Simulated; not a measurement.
# Al(100) + 1 ML N (hollow) / vacuum / Al(100): current against voltage, part 2 of 2

Wanted: I(V), the biased transmission and the potential profile of Al(100) + 1 ML N (hollow) / vacuum / Al(100).

unnamed code; plane-wave DFT, PBE, PAW files; relaxation of a short slab with its outermost layers held (the session's first sound run).

So far. Step 2 (Relaxing the junction's middle): The largest force component on a free atom ends at 0.019 eV/Å, under the tolerance of 0.03, after 5 steps.

## 3. Current against voltage

Bulk layers are now laid under and over the relaxed middle, so that the leads repeat exactly. The density is solved on a 7×7 mesh with one point along the slab's normal, since vacuum closes the cell; the transmission takes a finer 14×14 mesh, because tunnelling weighs small parts of the zone. The current is taken at 300 K, and the energy step of 0.036 eV resolves that Fermi function; the density is filled with the wider smearing of 0.1 eV, which the coarser mesh needs. The outer part of each lead acts as a reservoir. Both signs of the bias are run because the two electrodes differ.

This step: plane-wave DFT, PBE, PAW files; density and current solved under bias between two reservoirs (Landauer), middle relaxed in a short slab, bulk layers laid on.

System of this step: Al(100) + 1 ML N (hollow) / vacuum / Al(100). The cell holds 26 atoms: 25 Al and 1 N. Its edges and angles: a = 2.862 Å, b = 2.862 Å, c = 66.179 Å, α = 90.0°, β = 90.0°, γ = 90.0°. It derives from Al. Regions: left lead, 14 atoms (13 Al and 1 N); right lead, 12 atoms (12 Al). Vacuum lies along c.

input.yaml

```yaml
crystal:
  lattice:
    - [2.862347037, 0.0, 0.0]
    - [0.0, 2.862347037, 0.0]
    - [0.0, 0.0, 66.1786303573]
  atoms:
    - { symbol: Al, position: [0.0, 0.0, 0.1057743257] }
    - { symbol: Al, position: [0.5, 0.5, 0.1363579898] }
    - { symbol: Al, position: [0.0, 0.0, 0.1669416538] }
    - { symbol: Al, position: [0.5, 0.5, 0.1975253179] }
    - { symbol: Al, position: [0.0, 0.0, 0.228108982] }
    - { symbol: Al, position: [0.5, 0.5, 0.2586926461] }
    - { symbol: Al, position: [0.0, 0.0, 0.2892763101] }
    - { symbol: Al, position: [0.5, 0.5, 0.3198599742] }
    - { symbol: Al, position: [0.0, 0.0, 0.3504436383] }
    - { symbol: Al, position: [0.5, 0.5, 0.3810273024] }
    - { symbol: Al, position: [0.0, 0.0, 0.4116109665] }
    - { symbol: Al, position: [0.5, 0.5, 0.4438558907] }
    - { symbol: Al, position: [0.0, 0.0, 0.4759072022] }
    - { symbol: "N", position: [0.5, 0.5, 0.4767528255] }
    - { symbol: Al, position: [0.0, 0.0, 0.5565369999] }
    - { symbol: Al, position: [0.5, 0.5, 0.5883890335] }
    - { symbol: Al, position: [0.0, 0.0, 0.6189726976] }
    - { symbol: Al, position: [0.5, 0.5, 0.6495563617] }
    - { symbol: Al, position: [0.0, 0.0, 0.6801400258] }
    - { symbol: Al, position: [0.5, 0.5, 0.7107236899] }
    - { symbol: Al, position: [0.0, 0.0, 0.7413073539] }
    - { symbol: Al, position: [0.5, 0.5, 0.771891018] }
    - { symbol: Al, position: [0.0, 0.0, 0.8024746821] }
    - { symbol: Al, position: [0.5, 0.5, 0.8330583462] }
    - { symbol: Al, position: [0.0, 0.0, 0.8636420102] }
    - { symbol: Al, position: [0.5, 0.5, 0.8942256743] }
kpoints:
  mp_grid: { grid: [7, 7, 1] }
hamiltonian:
  xc: pbe
scf:
  occupations: { method: fermi_dirac, width: 0.1 }
  max_iter: 80
output:
  current_voltage:
    leads: [[4, 6], [20, 22]]
    bias: [0.5, -0.5, 1.0, -1.0]
    kmesh: [14, 14]
    de: 0.036
    electrode_ends: [13, 14]
  write_potential: true
  write_density: true
  volumetric_format: npy
  elf: true
```

Launch:

```sh
$ dft run input.yaml --threads 8 --pin off --max-ram 14336MiB --backend cpu --events-out ev --progress --plain --runs-dir out
```

Numbers of over 12 decimals in the logs are rounded to 6 here.

The log of the run:

```text
[...]
Crystal: 26 atoms, lattice volume = 542.204 Å³
Basis set: ecut = 420 eV, 10617 PW (Γ)
Bands: 66, of which v1, the nominal top of the filled ones, is band 40 counted from 1 (39 counted from 0)
Symmetry: 8 space group operations
[...]
k-points: 10 of 49
[...]
SCF iter   1: F=—  HF=-13821.589234 eV  |F-HF|=—  |Δ(HF+E_count)|=         —  Δρ=3.33e-3  dr2=6.65e0  ethr=1.77e-3  ⟨swp⟩=15.0  Hψ=4945  notcnv=0  defer=17
[...]
SCF iter   7: F=-13821.501964 eV  HF=-13821.501964 eV  |F-HF|=3.86e-8  |Δ(HF+E_count)|=   6.77e-8  Δρ=3.00e-6  dr2=9.11e-8  ethr=1.25e-10  ⟨swp⟩=43.7  Hψ=4411  notcnv=0
SCF 1 converged in 7 iterations: F = -13821.501964 eV  dr2 = 9.11e-8
[...]
bias +0 V, iteration  1: dr2 6.45e-2 eV, mean Fermi level 5.2875 eV
bias +0 V, iteration  2: dr2 6.39e-4 eV, mean Fermi level 5.2845 eV
bias +0 V, iteration  3: dr2 1.09e-4 eV, mean Fermi level 5.2839 eV
bias +0 V, iteration  4: dr2 3.60e-6 eV, mean Fermi level 5.2838 eV
bias +0 V, iteration  5: dr2 2.13e-7 eV, mean Fermi level 5.2836 eV
bias +0 V, iteration  6: dr2 1.41e-8 eV, mean Fermi level 5.2836 eV
bias +0.5 V, iteration  1: dr2 1.00e2 eV, mean Fermi level 5.2546 eV
bias +0.5 V, iteration  2: dr2 8.59e0 eV, mean Fermi level 5.2727 eV
bias +0.5 V, iteration  3: dr2 4.17e-3 eV, mean Fermi level 5.2784 eV
bias +0.5 V, iteration  4: dr2 8.37e-4 eV, mean Fermi level 5.2775 eV
bias +0.5 V, iteration  5: dr2 1.13e-5 eV, mean Fermi level 5.2776 eV
bias +0.5 V, iteration  6: dr2 8.11e-6 eV, mean Fermi level 5.2776 eV
bias +0.5 V, iteration  7: dr2 2.60e-7 eV, mean Fermi level 5.2777 eV
bias +0.5 V, iteration  8: dr2 8.46e-8 eV, mean Fermi level 5.2777 eV
bias -0.5 V, iteration  1: dr2 1.60e-3 eV, mean Fermi level 5.2884 eV
bias -0.5 V, iteration  2: dr2 8.77e-5 eV, mean Fermi level 5.2891 eV
bias -0.5 V, iteration  3: dr2 5.29e-6 eV, mean Fermi level 5.2891 eV
bias -0.5 V, iteration  4: dr2 7.19e-7 eV, mean Fermi level 5.2891 eV
bias -0.5 V, iteration  5: dr2 3.14e-8 eV, mean Fermi level 5.2891 eV
bias +1 V, iteration  1: dr2 6.41e-3 eV, mean Fermi level 5.2703 eV
bias +1 V, iteration  2: dr2 2.92e-4 eV, mean Fermi level 5.2721 eV
bias +1 V, iteration  3: dr2 6.33e-5 eV, mean Fermi level 5.2725 eV
bias +1 V, iteration  4: dr2 1.63e-6 eV, mean Fermi level 5.2727 eV
bias +1 V, iteration  5: dr2 6.47e-8 eV, mean Fermi level 5.2726 eV
bias -1 V, iteration  1: dr2 5.91e-3 eV, mean Fermi level 5.2921 eV
bias -1 V, iteration  2: dr2 1.93e-4 eV, mean Fermi level 5.2944 eV
bias -1 V, iteration  3: dr2 2.85e-5 eV, mean Fermi level 5.2950 eV
bias -1 V, iteration  4: dr2 2.01e-6 eV, mean Fermi level 5.2952 eV
bias -1 V, iteration  5: dr2 1.62e-7 eV, mean Fermi level 5.2952 eV
bias -1 V, iteration  6: dr2 1.31e-8 eV, mean Fermi level 5.2952 eV
transmission: 134 of 1296 steps passed
transmission: 262 of 1296 steps passed
[...]
transmission: 1296 of 1296 steps passed
[...]
SCF converged after 7 iterations
Free energy (F): -13821.501964 eV
[...]
Internal energy: -13821.183735 eV  (E = F + TS)
E sigma→0 (E₀):  -13821.342850 eV
Entropy (-TS):   -0.318229 eV (-12.240 meV/atom)
Fermi energy:    5.294182 eV
[...]
--- Band table (eV; the first three rows and the last of 10) ---
  k-point 0: bands = [... 36 lower, 7.9991, 8.4135, 8.8976, 9.3311, 9.5359, 10.1747, 10.3874, 10.5432, ... 22 higher]
  k-point 1: bands = [... 36 lower, 7.0586, 7.1145, 7.1782, 7.2773, 7.4471, 7.7213, 7.7258, 7.7417, ... 22 higher]
  k-point 2: bands = [... 36 lower, 4.1275, 4.4799, 4.5374, 4.7327, 5.1198, 5.1205, 5.7475, 5.7950, ... 22 higher]
  k-point 9: bands = [... 36 lower, 4.4861, 4.4893, 4.6249, 4.7428, 5.1143, 5.1295, 5.1343, 5.1625, ... 22 higher]
--- Current–voltage curve ---
  leads      : [4, 6] from 7.00 to 27.24 and [20, 22] from 38.94 to 59.18 Å, reservoirs outside 19.88 and 46.30
  electrodes : end at 31.55 and 36.83 Å
  density    : 115 bands, filled at a thermal energy of 1.000e-1 eV; current at 300 K
  bias (V)   current (A)   every other point   every other energy   edges, levels   drop (V)   electrons moved   misfit (meV)   iterations
        +0      0.0000e0            0.0000e0             0.0000e0        0.0000e0     +0.000            0.00e0           28.0   6
      +0.5     6.3492e-7           6.9622e-7            6.4666e-7      3.9286e-10     +0.492           8.40e-3           29.7   8
      -0.5    -5.2338e-7          -4.9127e-7           -5.2336e-7      1.7187e-11     -0.493          -8.42e-3           28.5   5
        +1     1.2761e-6           1.5604e-6            1.2728e-6      4.6130e-10     +0.984           1.68e-2           30.9   5
        -1    -1.3256e-6          -9.2499e-7           -1.3257e-6      1.1738e-10     -0.986          -1.67e-2           29.3   6
  At 0 V the conductance is 9.7110e-7 S, 1.1853e13 S/m².
```

The job ended after 2.3 min (8 threads of Intel Xeon Platinum 8488C (Sapphire Rapids), shared host; peak memory 2.7 GiB).

Reading the cycles: dr2 is the Hartree energy of the density residual (eV), the measure of convergence; HF is the Harris–Foulkes estimate of the energy, which meets the free energy F at convergence.

This step gave:

| Property | Result |
| --- | --- |
| free energy | -13821.5020 eV |
| energy at zero smearing | -13821.3428 eV |
| Fermi energy | 5.294 eV |
| conductance at 0 V | 1.19e13 S/m² |
| conductance at 0 V per cell | 0.01253 G₀ |
| current at 0.5 V | 6.35e-7 A |
| voltage drop at 0.5 V | 0.4917 V |
| current at -0.5 V | -5.23e-7 A |
| voltage drop at -0.5 V | -0.4931 V |
| current at 1 V | 1.28e-6 A |
| voltage drop at 1 V | 0.9842 V |
| current at -1 V | -1.33e-6 A |
| voltage drop at -1 V | -0.9860 V |
| cell area | 8.193 Å² |
| I/V at the lowest positive bias, per cell | 0.01639 G₀ |

Cell area 8.193 Å². The current through one cell, I by bias:

```
bias (V)  current through one cell, I (μA)
  -1.000                             -1.33
  -0.500                            -0.523
   0.000                                 0
   0.500                             0.635
   1.000                              1.28
```

Curves for up to five of the biases; the window between the two Fermi levels is ±V/2. The transmission per spin, zone mean by energy, zero at the mean Fermi level; read off at these points:

```
energy (eV)      0 V    0.5 V   -0.5 V      1 V     -1 V
     -0.792        -        -        -  0.00359  0.00541
     -0.684        -        -        -  0.00393  0.00289
     -0.576        -        -        -  0.00472  0.00739
     -0.468        -  0.00774  0.00618  0.00554  0.00646
     -0.324        -  0.00832  0.00960   0.0150  0.00801
     -0.216  0.00945   0.0104   0.0107   0.0115  0.00940
     -0.108   0.0107   0.0151   0.0110   0.0175   0.0192
      0.000   0.0124   0.0141   0.0140   0.0155   0.0166
      0.108   0.0155   0.0203   0.0140   0.0177   0.0149
      0.144   0.0211   0.0214   0.0146   0.0194   0.0167
      0.216   0.0173   0.0193   0.0160   0.0226   0.0320
      0.324        -   0.0197   0.0196   0.0198   0.0178
      0.468        -   0.0258   0.0241   0.0348   0.0221
      0.576        -        -        -   0.0286   0.0300
      0.684        -        -        -   0.0308   0.0351
      0.792        -        -        -   0.0347   0.0500
```

Open channels of the leads at 0 V, zone mean against energy, zero at the Fermi level:

```
energy (eV)  channels left  channels right
     -0.288           1.62            1.62
     -0.252           1.62            1.54
     -0.216           1.56            1.56
     -0.180           1.56            1.60
     -0.144           1.60            1.60
     -0.108           1.60            1.62
     -0.072           1.66            1.66
     -0.036           1.66            1.66
      0.000           1.70            1.62
      0.036           1.62            1.62
      0.072           1.62            1.62
      0.108           1.62            1.70
      0.144           1.70            1.68
      0.180           1.68            1.67
      0.216           1.67            1.67
      0.252           1.63            1.63
      0.288           1.63            1.63
```

Table of Hartree potential energy less that at 0 V, planar mean by z:

```
z (Å)  0.5 V (eV)  -0.5 V (eV)  1 V (eV)  -1 V (eV)
    0     -0.0107      0.00209   -0.0270   -0.00284
    5       0.221       -0.221     0.443     -0.457
   10       0.244       -0.244     0.488     -0.484
   15       0.243       -0.244     0.487     -0.487
   20       0.243       -0.239     0.486     -0.478
   25       0.242       -0.243     0.484     -0.485
   30       0.243       -0.244     0.487     -0.486
   35      -0.181        0.190    -0.356      0.390
   40      -0.253        0.254    -0.505      0.507
   45      -0.252        0.254    -0.503      0.509
   50      -0.253        0.255    -0.504      0.510
   55      -0.259        0.255    -0.516      0.511
   60      -0.255        0.256    -0.510      0.512
   65     -0.0669       0.0580    -0.142      0.112
```

ELF in the ca plane at fractional y = 0.500, with atoms of Al and N within 0.2 Å of it. It is the smooth field of the valence electrons, not physical close to the nuclei.

Values, 5 rows by 16 columns, each cell a mean:
```
0.57 0.61 0.62 0.57 0.56 0.63 0.52 0.30 0.48 0.20 0.02 0.12 0.52 0.65 0.57 0.62
0.45 0.29 0.38 0.39 0.39 0.37 0.20 0.64 0.74 0.45 0.03 0.06 0.26 0.35 0.49 0.19
0.39 0.20 0.25 0.31 0.33 0.25 0.18 0.70 0.50 0.50 0.03 0.04 0.16 0.23 0.41 0.13
0.49 0.43 0.50 0.45 0.45 0.50 0.31 0.55 0.77 0.38 0.02 0.08 0.35 0.46 0.53 0.36
0.59 0.61 0.61 0.60 0.59 0.63 0.55 0.21 0.30 0.13 0.01 0.13 0.57 0.71 0.58 0.63
```
Columns run along c (16.0 Å, from fractional 0.36 to 0.60 of the cell), rows up along a (2.9 Å). Atoms in or near the plane, at fractional coordinates: Al at (0.38, 0.50), Al at (0.44, 0.50), N at (0.48, 0.50), Al at (0.59, 0.50).

Electrostatic potential energy in the ca plane at fractional y = 0.500, with atoms of Al and N within 0.2 Å of it. With pseudopotentials it is smooth inside the atoms' cores, unlike the true potential.

Values in eV, 5 rows by 16 columns, each cell a mean:
```
  5   1   2   5   6   2   0   5   4   8   9   9   8   5   5  -1
  5  -9  -7   6   6  -7  -9  -1  -8   8   9   9   9   7   2 -10
  5  -7  -7   6   6  -7  -7  -5 -13   8   9   9   9   8   0  -4
  5  -8  -5   6   6  -5  -8   2  -3   8   9   9   8   7   3 -10
  5   4   4   5   6   5   3   5   4   7   9   9   7   5   6   3
```
Columns run along c (16.0 Å, from fractional 0.36 to 0.60 of the cell; values clipped at the 3rd and 97th percentile), rows up along a (2.9 Å). Atoms in or near the plane, at fractional coordinates: Al at (0.38, 0.50), Al at (0.44, 0.50), N at (0.48, 0.50), Al at (0.59, 0.50).

Valence density in the ca plane at fractional y = 0.500, with atoms of Al and N within 0.2 Å of it. It is the smooth field of the valence electrons, not physical close to the nuclei.

Ten steps, logarithmic in the rise over the least value, from '0' (0.0 e/Å³) to '9' (3.5 e/Å³), each cell a mean:
```
33344444334333344433344432100000012333333444
33444344333333443334467653100000012233333433
33433234333333332334689864200000011223333322
33332223333333322235699974200000011222333322
33332233333333332234689974200000011222333322
33443334333333433334578763100000012233334333
33344444333333344433455542100000012333333444
43334443344433344433334432100000012334333344
```
Columns run along c (16.0 Å, from fractional 0.36 to 0.60 of the cell), rows up along a (2.9 Å). Atoms in or near the plane, at fractional coordinates: Al at (0.38, 0.50), Al at (0.44, 0.50), N at (0.48, 0.50), Al at (0.59, 0.50).

The biased cycles converged, and the potential of a lead differs from one period to the next by at most 31 meV, within some hundredths of an eV as wanted.

By hand: at 1 V the transmission averages 0.0169 per spin between −V/2 and V/2, so I ≈ G0 T V = 7.748×10⁻⁵ S × 0.0169 × 1 V = 1.3e-6 A, against 1.3e-6 A from the program's sum.

## 4. Differences of the sweep

This step: plane-wave DFT, PBE, PAW files; density and current solved under bias between two reservoirs (Landauer), differences of the sweep.

Table of dI/dV by differences by bias:

```
bias (V)  dI/dV by differences (G0 a cell)
  -0.750                            0.0207
  -0.250                            0.0135
   0.250                            0.0164
   0.750                            0.0166
```

Rectification, by row:

```
|V| (V)  I(+V) / |I(-V)|
    0.5            1.213
      1           0.9627
```

## 5. Results

```json
{"conductance at 0 V": "1.2e13 S/m²", "current density at -1 V": "-1.62e13 A/m²", "current density at -0.5 V": "-6.39e12 A/m²", "current density at 0.5 V": "7.75e12 A/m²", "current density at 1 V": "1.56e13 A/m²", "voltage drop at 1 V": "0.984 V"}
```

In words: The junction passes 1.6e13 A/m² at 1 V and has a conductance of 1.2e13 S/m² at 0 V. With 0.013 G0 per surface cell the junction is in the tunnelling regime. 98.4 % of the bias falls between the cuts in the two leads at 1 V, the rest at the reservoirs. From 0.5 to 1 V in size, I/V changes by a factor of 1.0 on the positive branch (near linear) and 1.3 on the negative one (superlinear). The conductance at 0 V is 0.76 times I/V at 0.5 V: the 0 V transmission averaged over ±0.25 eV is 0.013; the step from there to 0.016 is the change of the transmission under bias. On every other k-point the current differs by up to 30 % (at -1 V), so the mesh isn't converged. After relaxation the N layer stands 0.056 Å over the lower face and 5.3 Å under the upper one. A full monolayer in a 1×1 cell is an idealisation; many of these adsorbates order at lower coverage.

[Logs are printed without paths, hosts, clocks, repeated set-up lines and the standing remarks that a program may print on its own settings, such as how far it seeks lower states.]

[Hosts, paths, dates, database ids (printed as entryN), source tags and the programs' standing remarks are cut or masked in the printed files.]
